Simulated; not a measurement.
# From PBE to G0W0: AsP (honeycomb bilayer), part 2 of 2

Wanted: the fundamental gap of AsP (honeycomb bilayer) with a many-body correction, and what it costs.

PBE, then G0W0 on it, plane waves, PAW. Known limits of the many-body steps: not at the basis limit; coarse mesh for a sheet; no spin-orbit coupling.

So far. Step 3 (The PBE band structure): The gap is indirect, with the least direct gap 0.91 eV higher.

## (4) One-shot GW

Now the one-shot GW correction: screening in the RPA, then the self-energy of the levels asked for.

This step: G0W0 on PBE, plane waves, PAW.

Contents of input.yaml:

```yaml
crystal:
  lattice:
    - [3.4392873884, 0.0, 0.0]
    - [-1.7196436942, 2.9785102493, 0.0]
    - [0.0, 0.0, 34.2]
  atoms:
    - { symbol: P, position: [0.3333333333, 0.6666666667, 0.4578310758] }
    - { symbol: As, position: [0.6666666667, 0.3333333333, 0.4192374731] }
    - { symbol: P, position: [0.0, 0.0, 0.5807625269] }
    - { symbol: As, position: [0.6666666667, 0.3333333333, 0.5422908274] }
  periodic: [true, true, false]
kpoints:
  mp_grid: { grid: [6, 6, 1] }
hamiltonian:
  xc: pbe
scf:
  occupations: { method: fixed }
  convergence: { dr2_threshold: 1.0e-10 }
gw:
  n_empty_bands: 516
  ecut_chi: 75.0
  qp_bands: [v2, c2]
  qp_kpoints: band_edges
  screening: { model: contour_deformation }
```

Started as:

```sh
$ dft run input.yaml --threads 4 --pin off --max-ram 17510MiB --backend cpu --events-out ev --progress --plain --runs-dir out
```

Numbers of over 12 decimals in the logs are rounded to 6 here.

Output:

```text
[...]
Crystal: 4 atoms, lattice volume = 350.343 Å³
Basis set: ecut = 420 eV, 6823 PW (Γ)
Bands: 24, of which v1, the nominal top of the filled ones, is band 20 counted from 1 (19 counted from 0)
Symmetry: 6 space group operations
[...]
k-points: 7 of 36 (time reversal used)
[...]
SCF iter   1: F=—  HF=-11223.326701 eV  |F-HF|=—  |Δ(HF+E_count)|=         —  Δρ=1.40e-3  dr2=1.87e-1  ethr=1.77e-3  ⟨swp⟩=6.4  Hψ=793  notcnv=0  defer=14
[...]
SCF iter  14: F=-11223.307214 eV  HF=-11223.307214 eV  |F-HF|=2.00e-11  |Δ(HF+E_count)|=  2.55e-11  Δρ=1.80e-8  dr2=1.06e-11  ethr=1.00e-12  ⟨swp⟩=2.6  Hψ=365  notcnv=0
SCF 1 converged in 14 iterations: F = -11223.307214 eV  dr2 = 1.06e-11
[...]
G₀W₀ screening: q 1/7
[... further progress lines ...]
SCF converged after 14 iterations
Free energy (F): -11223.307214 eV
[...]
Internal energy: -11223.307214 eV  (E = F + TS)
E sigma→0 (E₀):  -11223.307214 eV
Fermi energy:    -4.985265 eV
[...]
--- Band table (eV; the first three rows and the last of 7) ---
  k-point 0: bands = [... 16 lower, -6.0266, -5.5687, -5.5687, -5.0051, -3.1585, -2.4600, -2.2657, -2.2657]
  k-point 1: bands = [... 16 lower, -6.7523, -6.7285, -6.2849, -4.9853, -3.3656, -2.8266, -1.5613, -1.1305]
  k-point 2: bands = [... 16 lower, -7.6932, -7.2210, -6.7192, -6.0376, -4.3305, -3.3407, -1.9447, -1.2717]
  k-point 6: bands = [... 16 lower, -8.2842, -7.9950, -7.4236, -7.2137, -4.0472, -3.4201, -1.3420, -0.8642]
--- G₀W₀: contour deformation, 7 samples at zero and on the imaginary axis and 2 off it, 36 q-points, 516 empty bands' worth ---
  eigenvalues of the whole cell's RPA ε∞ on this k-mesh (on a slab, of 1 + 4πα/V) = 1.2194, 4.7332, 4.7332; static W/v taken at q = 0 is 0.402146
  bands read: the sum over 536 bands ends inside a degenerate multiplet in 1 slot, whose members it reads at an even weight; the widest, k=0: bands 536 to 537 (counted from 1) at 1/2 each
  gw.qp_kpoints: band_edges: 6 of 7 stored k-points solved, in 1 pass; an edge of the gap read off the rows below is read off those points alone
    valence top: of the k-points left out ik 5 came nearest to being solved in a further pass, in band 20 (counted from 1, as in the quasiparticle table): it holds the edge there only if its correction is more favourable than any solved in that band by at least 1.520 eV; those differ by 0.039 eV
    conduction bottom: of the k-points left out ik 5 came nearest to being solved in a further pass, in band 21 (counted from 1, as in the quasiparticle table): it holds the edge there only if its correction is more favourable than any solved in that band by at least 0.996 eV; those differ by 0.305 eV
    ik  band        ε_KS         Σx   Σc(E_QP)       V_xc       Z   E_QP_lin       E_QP  E_QP is
     0    19     -5.5687   -16.5233     1.1313   -15.0410  0.7398    -5.9225    -5.9198  root
     0    20     -5.0051   -14.1890     0.8979   -12.8620  0.7358    -5.4384    -5.4341  root
     0    21     -3.1585   -10.1084    -3.9254   -14.6302  0.7457    -2.5573    -2.5620  root
     0    22     -2.4600   -10.0475    -4.0780   -14.7161  0.7428    -1.8601    -1.8693  root
     1    19     -6.2849   -16.3820     1.3538   -14.6444  0.7375    -6.6753    -6.6687  root
     1    20     -4.9853   -14.9349     0.9829   -13.5360  0.7335    -5.4050    -5.4012  root
     1    21     -3.3656    -9.0473    -3.7145   -13.2232  0.7425    -2.8973    -2.9043  root
     1    22     -2.8266    -8.9655    -3.7513   -13.1732  0.7357    -2.3685    -2.3702  root
     2    19     -6.7192   -15.3338     1.6113   -13.2576  0.7135    -7.1894    -7.1840  root
     2    20     -6.0376   -15.2627     1.3703   -13.4647  0.7178    -6.4694    -6.4653  root
     2    21     -4.3305    -8.5499    -3.3392   -12.2388  0.7519    -3.9782    -3.9807  root
     2    22     -3.3407    -8.5561    -3.6024   -12.5310  0.7454    -2.9632    -2.9683  root
     3    19     -7.5773   -16.5691     1.9183   -14.2081  0.7172    -8.0235    -8.0201  root
     3    20     -6.8789   -15.2225     1.6914   -13.0765  0.7074    -7.3393    -7.3336  root
     3    21     -4.0328    -8.4920    -3.5434   -12.3935  0.7498    -3.6710    -3.6746  root
     3    22     -3.6321    -8.1068    -3.6037   -12.0725  0.7518    -3.2669    -3.2700  root
     4    19     -6.4458   -15.0480     1.6256   -12.9220  0.7137    -6.9501    -6.9461  root
     4    20     -5.4715   -15.5006     1.2039   -13.8809  0.7264    -5.8910    -5.8873  root
     4    21     -2.8509    -8.8197    -3.6430   -12.8656  0.7319    -2.4474    -2.4480  root
     4    22     -2.4672    -8.4773    -3.8618   -12.7646  0.7284    -2.0373    -2.0416  root
     6    19     -7.4236   -15.8244     2.2170   -13.1356  0.6876    -7.9012    -7.8952  root
     6    20     -7.2137   -16.1104     1.8435   -13.8143  0.7114    -7.6706    -7.6662  root
     6    21     -4.0472    -7.5513    -3.3784   -11.2215  0.7458    -3.7534    -3.7555  root
     6    22     -3.4201    -7.7292    -3.4896   -11.5493  0.7447    -3.0872    -3.0897  root
```

Wall time 5.3 min (4 threads of Arm Neoverse V2, shared host); peak memory 5.6 GiB.

Numbers from this step:

| Item | Value |
| --- | --- |
| bands summed | 536 |
| plane waves in the screening matrix | 559 |
| q-points in the mesh | 36 |
| G0W0 gap on the mesh | 1.420 eV |
| k of the valence top | 0, 0.1667, 0 |
| k of the conduction bottom | 0, 0.3333, 0 |
| starting gap on the mesh | 0.6548 eV |
| Z at the valence top | 0.7335 |
| Z at the conduction bottom | 0.7519 |
| least direct G0W0 gap on the computed points | 2.485 eV |

The gap on the mesh goes from 0.65 eV to 1.42 eV, a correction of +0.77 eV. Between the two edge states, bare exchange in place of the xc potential would open the gap by 5.09 eV, and correlation takes back 4.32 eV. The start differs from the 0.55 eV found before because this mesh misses an edge.

Limits: finite bands, cutoff and mesh; coarse mesh for a sheet; no spin-orbit coupling. v1 is the top filled band, c1 the lowest empty one. Levels before and after the correction, in eV, zero at the valence-band top of each column:

```tsv
	conduction bottom	valence top
Kohn-Sham	0.65	0.00
G0W0	1.42	0.00
```

```tsv
	level	occupation	energy (eV)
Kohn-Sham	(0 0.167 0) v2	2	-1.300
Kohn-Sham	(0 0.167 0) v1	2	0.000
Kohn-Sham	(0 0.167 0) c1	0	1.620
Kohn-Sham	(0 0.167 0) c2	0	2.159
Kohn-Sham	(0 0.333 0) v2	2	-1.734
Kohn-Sham	(0 0.333 0) v1	2	-1.052
Kohn-Sham	(0 0.333 0) c1	0	0.655
Kohn-Sham	(0 0.333 0) c2	0	1.645
G0W0	(0 0.167 0) v2	2	-1.268
G0W0	(0 0.167 0) v1	2	0.000
G0W0	(0 0.167 0) c1	0	2.497
G0W0	(0 0.167 0) c2	0	3.031
G0W0	(0 0.333 0) v2	2	-1.783
G0W0	(0 0.333 0) v1	2	-1.064
G0W0	(0 0.333 0) c1	0	1.420
G0W0	(0 0.333 0) c2	0	2.433
```

The parts of the quasiparticle energy at the two band edges (eV; QP = start + Σx + Σc − Vxc):

```tsv
run	edge	start	Σx	Σc	Vxc	Z	QP
G0W0	valence top	-4.99	-14.93	0.98	-13.54	0.73	-5.40
G0W0	conduction bottom	-4.33	-8.55	-3.34	-12.24	0.75	-3.98
```

The mesh misses an edge: the PBE gap is 0.65 eV on it and 0.55 eV over path and its own mesh together. Taking the shift of +0.77 eV as rigid gives 1.31 eV for the zone.

## (5) What spin-orbit coupling does to the gap

Spin-orbit coupling can split or shift the edges; a non-collinear run measures by how much.

This step: DFT, PBE with spin-orbit coupling, plane waves, PAW.

input.yaml, the sections that differ from step 4:

```yaml
kpoints:
  mp_grid: { grid: [6, 6, 1] }
  band_path:
    path:
      - [0.0, 0.0, 0.0]
      - [0.5, 0.0, 0.0]
      - [0.3333333333, 0.3333333333, 0.0]
      - [0.0666666667, 0.0666666667, 0.0]
      - [0.35, 0.0, 0.0]
      - [0.25, 0.0, 0.0]
    npoints: 1
scf:
  occupations: { method: fermi_dirac, width: 0.02 }
  n_extra_bands: 10
magnetization:
  noncollinear: true
  spin_orbit: true
output:
  eigenvalues: true
  forces: true
  stress: true
  write_density: true
  write_potential: true
  elf: true
  volumetric_format: npy
# crystal, hamiltonian: as in step 4
# gw: removed
```

Output:

```text
[...]
non-collinear run that drives no moment, with spin-orbit: no starting moment large enough to seed its density (crystal.atoms[].spin), no starting occupations that ask for one, no magnetisation constraint and no magnetic field, so the semilocal B_xc is pinned to zero
Crystal: 4 atoms, lattice volume = 350.343 Å³
Basis set: ecut = 420 eV, 6823 PW (Γ), exchange–correlation on 48×48×480 points (8 copies of the dense FFT grid, shifted against one another)
Bands: 50, of which v1, the nominal top of the filled ones, is band 40 counted from 1 (39 counted from 0)
Symmetry: 6 space group operations + 6 with time reversal
[...]
k-points: 7 of 36 (time reversal used)
Projection manifold: j_resolved (fully-relativistic pseudo-atomic orbitals)
[...]
SCF iter   1: F=—  HF=-11223.756062 eV  |F-HF|=—  |Δ(HF+E_count)|=         —  Δρ=1.66e-2  dr2=1.33e0  dr2_m=0.00e0 (ungated)  ethr=3.10e-3  |M|=0.00e0 ∫|m|=0.00e0 μB  |m|>n=0.0e0 m-floor=0.0e0 τ_xc=0.0e0  β_m=0.30  ⟨swp⟩=11.9  Hψ=2076  notcnv=0
[...]
spin=Noncollinear: Resta preconditioning applied to the charge; magnetization (m_x, m_y, m_z) channels mix plain (no charge-response kernel on spin).
SCF iter   2: F=—  HF=-11223.650964 eV  |F-HF|=—  |Δ(HF+E_count)|=   1.05e-1  Δρ=1.13e-2  dr2=6.84e-1  dr2_m=0.00e0 (ungated)  ethr=3.10e-3  |M|=0.00e0 ∫|m|=0.00e0 μB  |m|>n=0.0e0 m-floor=0.0e0 τ_xc=0.0e0  β_m=0.33  ⟨swp⟩=2.6  Hψ=486  notcnv=0  defer=36
[...]
SCF converged after 10 iterations
Magnetization: |M| = 0.0000 μB,  M = (+0.0000, +0.0000, +0.0000) μB
Absolute magnetization: 0.0000 μB (∫|m|)
  site 0: m = (+0.0000, +0.0000, +0.0000) μB, |m| = 0.0000 μB  (R = 0.98 Å)
  site 1: m = (+0.0000, +0.0000, +0.0000) μB, |m| = 0.0000 μB  (R = 0.98 Å)
  site 2: m = (+0.0000, +0.0000, +0.0000) μB, |m| = 0.0000 μB  (R = 0.98 Å)
  site 3: m = (+0.0000, +0.0000, +0.0000) μB, |m| = 0.0000 μB  (R = 0.98 Å)
Free energy (F): -11223.567133 eV
[...]
Internal energy: -11223.567133 eV  (E = F + TS)
E sigma→0 (E₀):  -11223.567133 eV
Entropy (-TS):   -0.000000 eV (-0.000 meV/atom)
Fermi energy:    -4.656467 eV
[...]
--- Forces (eV/Å), atoms counted from 1 ---
  atom   1  P     -0.00000000    -0.00000000    -0.09937201
  atom   2  As     0.00000000     0.00000000    -0.06635340
  atom   3  P      0.00000000     0.00000000     0.05758158
  atom   4  As     0.00000000    -0.00000000     0.10817150
  max |Σ_I F_I| component: 2.77e-5 eV/Å
--- 2D stress c σ (N/m, compression-positive) ---
        2.082429      -0.000000       0.000000
       -0.000000       2.082429       0.000000
        0.000000       0.000000       0.000000
  P = ½ c Tr σ = 2.0824 N/m
--- Band table (eV; the first three rows and the last of 7) ---
  k-point 0: bands = [... 36 lower, -5.4999, -5.4999, -4.9969, -4.9969, -3.1609, -3.1609, -2.4694 (-2.4694°), -2.4694 (-2.4694°), ... 6 higher]
  k-point 1: bands = [... 36 lower, -6.2876, -6.2855, -5.0025, -4.9660, -3.3795, -3.3524, -2.8435, -2.8146, ... 6 higher]
  k-point 2: bands = [... 36 lower, -6.7349, -6.6969, -6.0626, -6.0103, -4.3482, -4.3109, -3.3609, -3.3224, ... 6 higher]
  k-point 6: bands = [... 36 lower, -7.4575, -7.3950, -7.2128, -7.2102, -4.0740, -4.0187, -3.4523, -3.3893, ... 6 higher]
  ° read free of the cell's end (the report's vacuum.weakly_bound_levels)
```

The job ended after 16 s (4 threads; peak memory 1.6 GiB).

Numbers from this step:

| Item | Value |
| --- | --- |
| gap | 0.5183 eV |
| valence top at | k = (0.067, 0.067, 0.000) |
| conduction bottom at | k = (0.350, 0.000, 0.000) |
| least direct gap | 1.420 eV |
| cell height | 34.2 Å |
| thickness between outer atoms | 5.524 Å |
| ionisation potential (top face) | 5.361 eV |
| electron affinity (top face) | 4.843 eV |

The gap stands −0.03 eV against PBE.

With spin-orbit coupling the PBE gap goes from 0.547 eV to 0.518 eV, a change of −0.029 eV, read at the same corners and edge points and on the mesh. Added to the G0W0 gap, 1.313 eV (1.420 eV on the mesh, less 0.107 eV for edges off it), it gives 1.284 eV.

## (6) Results

| Quantity | Value |
| --- | --- |
| PBE gap | 0.55 eV, indirect |
| G0W0 gap on the mesh | 1.42 eV, from k = (0.000, 0.167, 0.000) to k = (0.000, 0.333, 0.000) |
| G0W0 gap over the zone (rigid shift) | 1.31 eV |
| with the spin-orbit change | 1.28 eV |
| GW settings | 6×6×1 mesh, 516 empty bands, screening to 75 eV |
| known limits | not at the basis limit; coarse mesh for a sheet |

In words: G0W0 changes the gap by +0.77 eV, from 0.65 eV to 1.42 eV on the mesh: the valence edge shifts by −0.42 eV and the conduction edge by +0.35 eV on the run's own scale; in a sheet such absolute shifts are far from their band limit. Z is 0.73 and 0.75 at the edges, as usual for well-defined quasiparticles. The GW step took 5.3 min, about 88 times the 3.6 s of the PBE step. The run is at finite bands, cutoff and mesh; with a second rung (228 bands and 41 eV gave 1.31 eV, 536 bands and 75 eV 1.42 eV), a line in one over the bands estimates the limit at 1.50 eV on this mesh. The mesh in the plane is coarse for a sheet; gap and any exciton binding can still move on denser ones.

[Paths, hosts, dates, memory and timing lines, banners, echoed tables and standing remarks are left out of the program output.]

[Logs are printed without paths, hosts, clocks, repeated set-up lines and the standing remarks that a program may print on its own settings, such as how far it seeks lower states.]

[Runs of the session that timed out or met a known fault of the program may be left out.]

[Cells called generated may have been cut or substituted from an entry of the Crystallography Open Database or the Materials Project.]

[Hosts, paths, dates, database ids (printed as entryN), source tags and the programs' standing remarks are cut or masked in the printed files.]
